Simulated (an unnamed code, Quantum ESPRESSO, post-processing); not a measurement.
# honeycomb SbBi, layer by layer, part 3 of 8

Wanted: polarisability and band edges of honeycomb SbBi, layer by layer.

Quantum ESPRESSO 7.5; plane-wave DFT, PBE, GBRV ultrasoft pseudopotentials; geometry by the unnamed code with PAW datasets.

So far. Step 3 (SCF with pw.x, 1 layer: no field): The run needed 12 iterations to bring the estimated error under 1e-09 Ry; the largest force on any atom, held or free, is 0.01 eV/Å.

## Step 6: Electrostatic potential, 1 layer

n1.f1.pot.in reads:

```
&inputpp
  prefix = 'n1.f1'
  outdir = './out'
  filplot = 'n1.f1.pot.dat'
  plot_num = 11
/
```

On the command line:

```sh
$ OMP_NUM_THREADS=1 mpirun -n 4 pp.x -in n1.f1.pot.in > n1.f1.pot.out
```

This step gave:

* slope of the potential above: 0.1001 eV/Å
* upper vacuum line continued to the top atoms, over the valence top: 4.671 eV
* slope of the potential below: 0.09978 eV/Å
* lower vacuum line continued to the bottom atoms, over the valence top: 4.388 eV

The slope in the vacuum is 0.100 eV/Å for an applied 0.10 V/Å, as it should be.

## Step 7: Bands along a path, 1 layer: no field

A bands run reads the converged density and follows the path given under K_POINTS.

n1.f0.bands.in reads:

```
&control
  prefix = 'n1.f0.bands'
  outdir = './out'
  pseudo_dir = './pseudo'
  calculation = 'bands'
  tefield = .true.
  dipfield = .true.
/
&system
  ibrav = 0
  nat = 2
  ntyp = 2
  ecutwfc = 40
  ecutrho = 200
  occupations = 'smearing'
  smearing = 'fd'
  degauss = 0.004
  edir = 3
  emaxpos = 0.97
  eopreg = 0.04
  eamp = 0.0
  nbnd = 19
/
&electrons
  conv_thr = 1e-07
  mixing_beta = 0.4
  electron_maxstep = 120
  mixing_mode = 'local-TF'
/
ATOMIC_SPECIES
  Bi  208.9804  bi_pbe_v1.uspp.F.UPF
  Sb  121.7600  sb_pbe_v1.4.uspp.F.UPF
CELL_PARAMETERS angstrom
  4.24584609853940 0.00000000000000 0.00000000000000
  -2.12292304926970 3.67701058189417 0.00000000000000
  0.00000000000000 0.00000000000000 18.69000000000000
ATOMIC_POSITIONS crystal
  Bi  0.666666666667 0.333333333333 0.455208835045
  Sb  0.333333333333 0.666666666667 0.544791164955
K_POINTS crystal_b
4
  0.0000000000 0.0000000000 0.0000000000 12
  0.5000000000 0.0000000000 0.0000000000 12
  0.3333333333 0.3333333333 0.0000000000 12
  0.0000000000 0.0000000000 0.0000000000 1
```

On the command line:

```sh
$ cp -r out/n1.f0.save out/n1.f0.bands.save
$ cp out/n1.f0.xml out/n1.f0.bands.xml
$ OMP_NUM_THREADS=1 mpirun -n 4 pw.x -nk 4 -in n1.f0.bands.in > n1.f0.bands.out
```

What it wrote:

```text
[banner, memory and clock lines left out]
Program PWSCF v.7.5 starts

          URL

     Presently no symmetry can be used with electric field

     Atomic positions and unit cell read from directory:
     ./out/n1.f0.bands.save/

     G-vector sticks info

     bravais-lattice index     =            0
     lattice parameter (alat)  =       8.0235  a.u.
     unit-cell volume          =    1969.0876 (a.u.)^3
     number of atoms/cell      =            2
     number of atomic types    =            2
     number of electrons       =        30.00
     number of Kohn-Sham states=           19
     kinetic-energy cutoff     =      40.0000  Ry
     charge density cutoff     =     200.0000  Ry
     Exchange-correlation=  SLA  PW   PBX  PBC
                           (   1   4   3   4   0   0   0)

     celldm(1)=   8.023486  celldm(2)=   0.000000  celldm(3)=   0.000000
     celldm(4)=   0.000000  celldm(5)=   0.000000  celldm(6)=   0.000000

     crystal axes: (cart. coord. in units of alat)
               a(1) = (   1.000000   0.000000   0.000000 )
               a(2) = (  -0.500000   0.866025   0.000000 )
               a(3) = (   0.000000   0.000000   4.401949 )

     reciprocal axes: (cart. coord. in units 2 pi/alat)
               b(1) = (  1.000000  0.577350 -0.000000 )
               b(2) = (  0.000000  1.154701  0.000000 )
               b(3) = (  0.000000 -0.000000  0.227172 )

     PseudoPot. # 1 for Bi read from file:
     ./pseudo/bi_pbe_v1.uspp.F.UPF
     Pseudo is Ultrasoft + core correction, Zval = 15.0
     Generated by new atomic code, or converted to UPF format
     Using radial grid of  899 points,  6 beta functions with:
                l(1) =   0
                l(2) =   0
                l(3) =   1
                l(4) =   1
                l(5) =   2
                l(6) =   2
     Q(r) pseudized with  6 coefficients,  rinner =    1.000   1.000   1.000
                                                       1.000   1.000

     PseudoPot. # 2 for Sb read from file:
     ./pseudo/sb_pbe_v1.4.uspp.F.UPF
     Pseudo is Ultrasoft + core correction, Zval = 15.0
     Generated by new atomic code, or converted to UPF format
     Using radial grid of  891 points,  6 beta functions with:
                l(1) =   0
                l(2) =   0
                l(3) =   1
                l(4) =   1
                l(5) =   2
                l(6) =   2
     Q(r) pseudized with  8 coefficients,  rinner =    1.350   1.350   1.350
                                                       1.350   1.350

     atomic species   valence    mass     pseudopotential
     Bi               15.00   208.98040     Bi( 1.00)
     Sb               15.00   121.76000     Sb( 1.00)

     No symmetry found

   Cartesian axes

     site n.     atom                  positions (alat units)
         1        Bi     tau(   1) = (   0.5000000   0.2886751   2.0038063  )
         2        Sb     tau(   2) = (  -0.0000000   0.5773503   2.3981432  )

     number of k points=    37  Fermi-Dirac smearing, width (Ry)=  0.0040
                       cart. coord. in units 2pi/alat
        k(    1) = (   0.0000000   0.0000000   0.0000000), wk =   0.0540541
        k(    2) = (   0.0416667   0.0240563   0.0000000), wk =   0.0540541
        k(    3) = (   0.0833333   0.0481125   0.0000000), wk =   0.0540541
        k(    4) = (   0.1250000   0.0721688   0.0000000), wk =   0.0540541
        k(    5) = (   0.1666667   0.0962250   0.0000000), wk =   0.0540541
        k(    6) = (   0.2083333   0.1202813   0.0000000), wk =   0.0540541
        k(    7) = (   0.2500000   0.1443376   0.0000000), wk =   0.0540541
        k(    8) = (   0.2916667   0.1683938   0.0000000), wk =   0.0540541
        k(    9) = (   0.3333333   0.1924501   0.0000000), wk =   0.0540541
        k(   10) = (   0.3750000   0.2165064   0.0000000), wk =   0.0540541
        k(   11) = (   0.4166667   0.2405626   0.0000000), wk =   0.0540541
        k(   12) = (   0.4583333   0.2646189   0.0000000), wk =   0.0540541
        k(   13) = (   0.5000000   0.2886751   0.0000000), wk =   0.0540541
        k(   14) = (   0.4861111   0.3127314   0.0000000), wk =   0.0540541
        k(   15) = (   0.4722222   0.3367877   0.0000000), wk =   0.0540541
        k(   16) = (   0.4583333   0.3608439   0.0000000), wk =   0.0540541
        k(   17) = (   0.4444444   0.3849002   0.0000000), wk =   0.0540541
        k(   18) = (   0.4305556   0.4089564   0.0000000), wk =   0.0540541
        k(   19) = (   0.4166667   0.4330127   0.0000000), wk =   0.0540541
        k(   20) = (   0.4027778   0.4570690   0.0000000), wk =   0.0540541
        k(   21) = (   0.3888889   0.4811252   0.0000000), wk =   0.0540541
        k(   22) = (   0.3750000   0.5051815   0.0000000), wk =   0.0540541
        k(   23) = (   0.3611111   0.5292377   0.0000000), wk =   0.0540541
        k(   24) = (   0.3472222   0.5532940   0.0000000), wk =   0.0540541
        k(   25) = (   0.3333333   0.5773503   0.0000000), wk =   0.0540541
        k(   26) = (   0.3055556   0.5292377   0.0000000), wk =   0.0540541
        k(   27) = (   0.2777778   0.4811252   0.0000000), wk =   0.0540541
        k(   28) = (   0.2500000   0.4330127   0.0000000), wk =   0.0540541
        k(   29) = (   0.2222222   0.3849002   0.0000000), wk =   0.0540541
        k(   30) = (   0.1944444   0.3367877   0.0000000), wk =   0.0540541
        k(   31) = (   0.1666667   0.2886751   0.0000000), wk =   0.0540541
        k(   32) = (   0.1388889   0.2405626   0.0000000), wk =   0.0540541
        k(   33) = (   0.1111111   0.1924501   0.0000000), wk =   0.0540541
        k(   34) = (   0.0833333   0.1443376   0.0000000), wk =   0.0540541
        k(   35) = (   0.0555556   0.0962250   0.0000000), wk =   0.0540541
        k(   36) = (   0.0277778   0.0481125   0.0000000), wk =   0.0540541
        k(   37) = (   0.0000000   0.0000000   0.0000000), wk =   0.0540541

     Dense  grid:    93915 G-vectors     FFT dimensions: (  40,  40, 160)

     Smooth grid:    67217 G-vectors     FFT dimensions: (  36,  36, 144)

     Check: negative core charge=   -0.000004

     The potential is recalculated from file :
     ./out/n1.f0.bands.save/charge-density

     negative rho (up, down):  4.655E-02 0.000E+00

     Adding external electric field

     Computed dipole along edir(3) :
        Dipole               -0.0944 Ry au,         -0.2400 Debye
        Dipole field         -0.0006 Ry au,

        Potential amp.        0.0409 Ry
        Total length         33.9062 bohr

     Starting wfcs are   18 randomized atomic wfcs +    1 random wfcs

     Band Structure Calculation
     Davidson diagonalization with overlap

[...]
k = 0.1667 0.0962 0.0000 (  8376 PWs)   bands (ev):

   -29.8084 -29.8071 -29.7737 -29.7734 -29.7575 -23.7146 -23.7078 -23.6790
   -23.6764 -23.6658 -12.9878  -8.5735  -3.0668  -1.9162  -1.8678   0.1443
     1.4717   1.7531   2.7760

          k = 0.2083 0.1203 0.0000 (  8378 PWs)   bands (ev):

   -29.8083 -29.8064 -29.7738 -29.7734 -29.7571 -23.7157 -23.7056 -23.6805
   -23.6766 -23.6645 -12.8528  -8.6379  -3.4744  -2.0602  -1.9346  -0.0485
     1.6858   1.8749   2.9282

          k = 0.2500 0.1443 0.0000 (  8404 PWs)   bands (ev):

   -29.8082 -29.8057 -29.7740 -29.7734 -29.7567 -23.7171 -23.7032 -23.6820
   -23.6769 -23.6630 -12.6938  -8.7352  -3.8072  -2.2443  -2.0053  -0.1839
     1.7656   1.9632   3.0881

          k = 0.2917 0.1684 0.0000 (  8402 PWs)   bands (ev):

   -29.8082 -29.8050 -29.7742 -29.7734 -29.7563 -23.7184 -23.7009 -23.6835
   -23.6771 -23.6615 -12.5159  -8.8686  -4.0549  -2.4110  -2.1381  -0.2296
     1.7064   2.0170   3.2758

          k = 0.3333 0.1925 0.0000 (  8418 PWs)   bands (ev):

   -29.8081 -29.8043 -29.7743 -29.7734 -29.7559 -23.7198 -23.6988 -23.6848
   -23.6772 -23.6600 -12.3269  -9.0333  -4.2166  -2.5539  -2.3180  -0.1915
     1.5597   2.0428   3.4949

          k = 0.3750 0.2165 0.0000 (  8422 PWs)   bands (ev):

   -29.8081 -29.8038 -29.7744 -29.7734 -29.7556 -23.7210 -23.6971 -23.6859
   -23.6773 -23.6587 -12.1390  -9.2144  -4.3020  -2.6687  -2.5138  -0.0964
     1.3812   2.0502   3.6856

          k = 0.4167 0.2406 0.0000 (  8430 PWs)   bands (ev):

   -29.8080 -29.8033 -29.7745 -29.7734 -29.7553 -23.7219 -23.6958 -23.6867
   -23.6773 -23.6578 -11.9712  -9.3857  -4.3310  -2.7526  -2.6910   0.0233
     1.2095   2.0484   3.7249

          k = 0.4583 0.2646 0.0000 (  8422 PWs)   bands (ev):

   -29.8080 -29.8031 -29.7746 -29.7734 -29.7552 -23.7225 -23.6950 -23.6872
   -23.6773 -23.6571 -11.8505  -9.5125  -4.3302  -2.8165  -2.8036   0.1296
     1.0769   2.0444   3.6822

          k = 0.5000 0.2887 0.0000 (  8438 PWs)   bands (ev):

   -29.8080 -29.8030 -29.7746 -29.7734 -29.7551 -23.7227 -23.6947 -23.6874
   -23.6773 -23.6569 -11.8057  -9.5600  -4.3260  -2.8623  -2.8207   0.1747
     1.0241   2.0426   3.6599

          k = 0.4861 0.3127 0.0000 (  8418 PWs)   bands (ev):

   -29.8080 -29.8030 -29.7746 -29.7734 -29.7551 -23.7226 -23.6948 -23.6873
   -23.6773 -23.6569 -11.8019  -9.5617  -4.3254  -2.8644  -2.8486   0.2219
     1.0178   2.0186   3.6696

          k = 0.4722 0.3368 0.0000 (  8408 PWs)   bands (ev):

   -29.8079 -29.8030 -29.7746 -29.7734 -29.7551 -23.7222 -23.6951 -23.6871
   -23.6775 -23.6569 -11.7905  -9.5668  -4.3242  -2.9353  -2.8597   0.3552
     0.9969   1.9551   3.6994

          k = 0.4583 0.3608 0.0000 (  8406 PWs)   bands (ev):

   -29.8077 -29.8031 -29.7746 -29.7734 -29.7551 -23.7217 -23.6956 -23.6869
   -23.6778 -23.6569 -11.7718  -9.5756  -4.3247  -3.0506  -2.8598   0.5541
     0.9562   1.8733   3.7508

          k = 0.4444 0.3849 0.0000 (  8412 PWs)   bands (ev):

   -29.8075 -29.8032 -29.7746 -29.7735 -29.7551 -23.7210 -23.6963 -23.6865
   -23.6781 -23.6569 -11.7465  -9.5881  -4.3303  -3.1762  -2.8613   0.7852
     0.8986   1.7986   3.8266

          k = 0.4306 0.4090 0.0000 (  8398 PWs)   bands (ev):

   -29.8073 -29.8034 -29.7746 -29.7735 -29.7550 -23.7201 -23.6970 -23.6861
   -23.6785 -23.6569 -11.7154  -9.6045  -4.3459  -3.2906  -2.8663   0.7784
     1.0689   1.7493   3.9311

          k = 0.4167 0.4330 0.0000 (  8422 PWs)   bands (ev):

   -29.8070 -29.8036 -29.7745 -29.7736 -29.7550 -23.7192 -23.6978 -23.6857
   -23.6790 -23.6569 -11.6796  -9.6247  -4.3761  -3.3771  -2.8769   0.6608
     1.3252   1.7317   4.0696

          k = 0.4028 0.4571 0.0000 (  8422 PWs)   bands (ev):

   -29.8067 -29.8038 -29.7745 -29.7736 -29.7550 -23.7183 -23.6986 -23.6852
   -23.6795 -23.6569 -11.6409  -9.6484  -4.4216  -3.4263  -2.8958   0.5332
     1.5577   1.7443   4.2479

          k = 0.3889 0.4811 0.0000 (  8412 PWs)   bands (ev):

   -29.8064 -29.8040 -29.7745 -29.7737 -29.7549 -23.7173 -23.6994 -23.6847
   -23.6801 -23.6569 -11.6014  -9.6743  -4.4774  -3.4372  -2.9253   0.4117
     1.7250   1.8018   4.4685

          k = 0.3750 0.5052 0.0000 (  8412 PWs)   bands (ev):

   -29.8060 -29.8042 -29.7744 -29.7737 -29.7549 -23.7165 -23.7000 -23.6841
   -23.6807 -23.6569 -11.5640  -9.7007  -4.5341  -3.4153  -2.9674   0.3080
     1.7947   1.9164   4.7240

          k = 0.3611 0.5292 0.0000 (  8414 PWs)   bands (ev):

   -29.8057 -29.8045 -29.7744 -29.7738 -29.7549 -23.7159 -23.7006 -23.6836
   -23.6813 -23.6568 -11.5320  -9.7245  -4.5822  -3.3691  -3.0222   0.2299
     1.8512   1.9922   4.9593

          k = 0.3472 0.5533 0.0000 (  8416 PWs)   bands (ev):

   -29.8054 -29.8047 -29.7744 -29.7738 -29.7549 -23.7155 -23.7009 -23.6831
   -23.6819 -23.6568 -11.5098  -9.7421  -4.6144  -3.3091  -3.0852   0.1821
     1.9096   2.0104   5.0000

          k = 0.3333 0.5774 0.0000 (  8418 PWs)   bands (ev):

   -29.8053 -29.8048 -29.7744 -29.7738 -29.7549 -23.7154 -23.7010 -23.6826
   -23.6824 -23.6568 -11.5014  -9.7489  -4.6258  -3.2689  -3.1261   0.1662
     1.9566   1.9875   4.9910

          k = 0.3056 0.5292 0.0000 (  8420 PWs)   bands (ev):

   -29.8056 -29.8045 -29.7744 -29.7738 -29.7549 -23.7158 -23.7007 -23.6835
   -23.6815 -23.6568 -11.5406  -9.7147  -4.5775  -3.4097  -2.9808   0.2258
     1.7813   2.0817   5.0084

          k = 0.2778 0.4811 0.0000 (  8424 PWs)   bands (ev):

   -29.8062 -29.8043 -29.7744 -29.7737 -29.7550 -23.7165 -23.7002 -23.6842
   -23.6805 -23.6571 -11.6609  -9.6058  -4.4329  -3.6102  -2.7561   0.3864
     1.5077   2.1502   4.7493

          k = 0.2500 0.4330 0.0000 (  8436 PWs)   bands (ev):

   -29.8067 -29.8042 -29.7744 -29.7736 -29.7552 -23.7172 -23.7000 -23.6845
   -23.6797 -23.6577 -11.8461  -9.4353  -4.1997  -3.7847  -2.5199   0.6127
     1.2198   2.1579   4.3404

          k = 0.2222 0.3849 0.0000 (  8434 PWs)   bands (ev):

   -29.8071 -29.8044 -29.7743 -29.7736 -29.7555 -23.7175 -23.7002 -23.6844
   -23.6789 -23.6587 -12.0678  -9.2322  -3.8967  -3.8901  -2.2955   0.8299
     0.9944   2.1110   3.9545

          k = 0.1944 0.3368 0.0000 (  8444 PWs)   bands (ev):

   -29.8075 -29.8048 -29.7742 -29.7735 -29.7559 -23.7173 -23.7012 -23.6839
   -23.6783 -23.6600 -12.3004  -9.0275  -3.9145  -3.5216  -2.1059   0.7238
     1.1126   2.0550   3.6127

          k = 0.1667 0.2887 0.0000 (  8404 PWs)   bands (ev):

   -29.8078 -29.8054 -29.7741 -29.7735 -29.7563 -23.7167 -23.7027 -23.6827
   -23.6777 -23.6616 -12.5256  -8.8466  -3.8174  -3.1104  -1.9708   0.6004
     1.2029   2.0495   3.3214

          k = 0.1389 0.2406 0.0000 (  8410 PWs)   bands (ev):

   -29.8081 -29.8061 -29.7739 -29.7734 -29.7568 -23.7159 -23.7047 -23.6813
   -23.6772 -23.6634 -12.7307  -8.7056  -3.5928  -2.6805  -1.8984   0.5555
     1.1540   2.0651   3.0816

          k = 0.1111 0.1925 0.0000 (  8392 PWs)   bands (ev):

   -29.8082 -29.8068 -29.7737 -29.7734 -29.7573 -23.7149 -23.7068 -23.6798
   -23.6767 -23.6651 -12.9071  -8.6086  -3.2430  -2.2644  -1.8776   0.5763
     1.0325   1.9873   2.8799

          k = 0.0833 0.1443 0.0000 (  8382 PWs)   bands (ev):

   -29.8084 -29.8075 -29.7736 -29.7734 -29.7577 -23.7139 -23.7090 -23.6783
   -23.6763 -23.6665 -13.0491  -8.5498  -2.7843  -1.9525  -1.8352   0.5642
     0.9514   1.7862   2.7015

          k = 0.0556 0.0962 0.0000 (  8376 PWs)   bands (ev):

   -29.8085 -29.8080 -29.7735 -29.7734 -29.7580 -23.7132 -23.7108 -23.6770
   -23.6761 -23.6677 -13.1528  -8.5187  -2.2471  -1.9427  -1.5892   0.3160
     1.0612   1.5471   2.5579

          k = 0.0278 0.0481 0.0000 (  8331 PWs)   bands (ev):

   -29.8085 -29.8084 -29.7734 -29.7733 -29.7582 -23.7125 -23.7119 -23.6761
   -23.6758 -23.6684 -13.2159  -8.5047  -1.9634  -1.6918  -1.4192  -0.1076
     1.2412   1.3821   2.4646

          k = 0.0000 0.0000 0.0000 (  8291 PWs)   bands (ev):

   -29.8085 -29.8085 -29.7733 -29.7733 -29.7583 -23.7123 -23.7123 -23.6758
   -23.6758 -23.6685 -13.2371  -8.5009  -1.9716  -1.3625  -1.3625  -0.4024
     1.3279   1.3279   2.4313

     XML data file, pseudopotentials, collected wavefunctions

```

Numbers from this step:

* dipole along the normal: -0.04997 e·Å
* valence top, on the run's zero: -1.362 eV
* conduction bottom, on the run's zero: -0.4024 eV
* gap by band count: 0.9601 eV

Band numbers count within the set of bands kept for display. Electronic bands along the path, in eV, zero at the highest filled level of the SCF mesh; v1 is the highest filled band, c1 the lowest empty one:

```
  point     v4     v3     v2     v1    c1    c2    c3    c4
      Γ  -7.14  -0.61   0.00   0.00  0.96  2.69  2.69  3.79
halfway  -7.37  -2.44  -0.88  -0.64  1.18  3.13  3.33  4.45
      M  -8.20  -2.96  -1.50  -1.46  1.54  2.39  3.41  5.02
halfway  -8.26  -3.01  -2.01  -1.51  2.02  2.69  3.09  5.43
      K  -8.39  -3.26  -1.91  -1.76  1.53  3.32  3.35  6.35
halfway  -7.48  -2.45  -1.75  -0.61  1.96  2.57  3.41  4.68
      Γ  -7.14  -0.61   0.00   0.00  0.96  2.69  2.69  3.79
```

The electronic bands as a text plot (rows in eV, shown from -8.0 to 3.8 only):

```
    3.5 |+        ++++++++++++++       +++++++++++++++++++      +
    3.1 |   ++++++++++++        +++++++++ ++++            ++++
    2.6 |++++++         ++++++++  ++          ++++++++++++  +++++
    2.1 |                       +++++         ++++++++++++++
    1.6 |   +++++        +++++++     +++++++++              ++
    1.1 |+++     ++++++++                                     +++
    0.6 |
    0.1 |***                                                  ***
   -0.4 |*********                                  *************
   -0.9 |   *    *******                        ****    **  **
   -1.4 |    **       *****************     ****      **  **
   -1.9 |      **               ************        **  **
   -2.3 |        ***                        ************
   -2.8 |           *****************       ****
   -3.3 |                            *******
   -3.8 |
   -4.3 |
   -4.8 |
   -5.3 |
   -5.8 |
   -6.3 |
   -6.8 |
   -7.3 |*************                              *************
   -7.8 |             ***                       ****
         Γ                   M           K                      Γ
```

Along this path the valence top lies at Γ and the conduction bottom at Γ.

## Step 8: Polarisability from the dipole between 0 and 0.1 V/A, 1 layer

This step gave:

```
change of slope in the vacuum : 0.09997 eV/Å
polarisability a cell         : 5.778 Å³
sheet polarisability 4πα/A    : 4.651 Å
```

Table of change of the potential energy, second field less first by z:

z (Å), change of the potential energy, second field less first (eV) and a bar from the least value:
```
      0.0     -0.343 #######
      0.5     -0.644 
      1.0     -0.594 #
      1.5     -0.544 ##
      2.0     -0.494 ####
      2.5     -0.444 #####
      3.0     -0.394 ######
      3.5     -0.344 #######
      4.0     -0.294 ########
      4.5     -0.245 #########
      5.0     -0.195 ##########
      5.5     -0.147 ############
      6.0     -0.101 #############
      6.5     -0.060 ##############
      7.0     -0.027 ##############
      7.5     -0.007 ###############
      8.0      0.001 ###############
      8.5      0.003 ###############
      9.0      0.002 ###############
      9.5     -0.001 ###############
     10.0     -0.002 ###############
     10.5      0.000 ###############
     11.0      0.007 ###############
     11.5      0.025 ################
     12.0      0.056 ################
     12.5      0.097 #################
     13.0      0.144 ##################
     13.5      0.192 ####################
     14.0      0.241 #####################
     14.5      0.291 ######################
     15.0      0.341 #######################
     15.5      0.391 ########################
     16.0      0.441 #########################
     16.5      0.491 ##########################
     17.0      0.541 ############################
     17.5      0.591 #############################
     18.0      0.641 ##############################
     18.5     -0.005 ###############
```

(Continued in part 4 of 8.)

[Logs are printed without paths, hosts, clocks, repeated set-up lines and the standing remarks that a program may print on its own settings, such as how far it seeks lower states.]

[Hosts, paths, dates, database ids (printed as entryN), source tags and the programs' standing remarks are cut or masked in the printed files.]

[Maps of the electrostatic potential energy from the unnamed code leave out the sawtooth potential of an applied field or a dipole correction, so their vacuum need not be flat; planar profiles and work functions include it.]
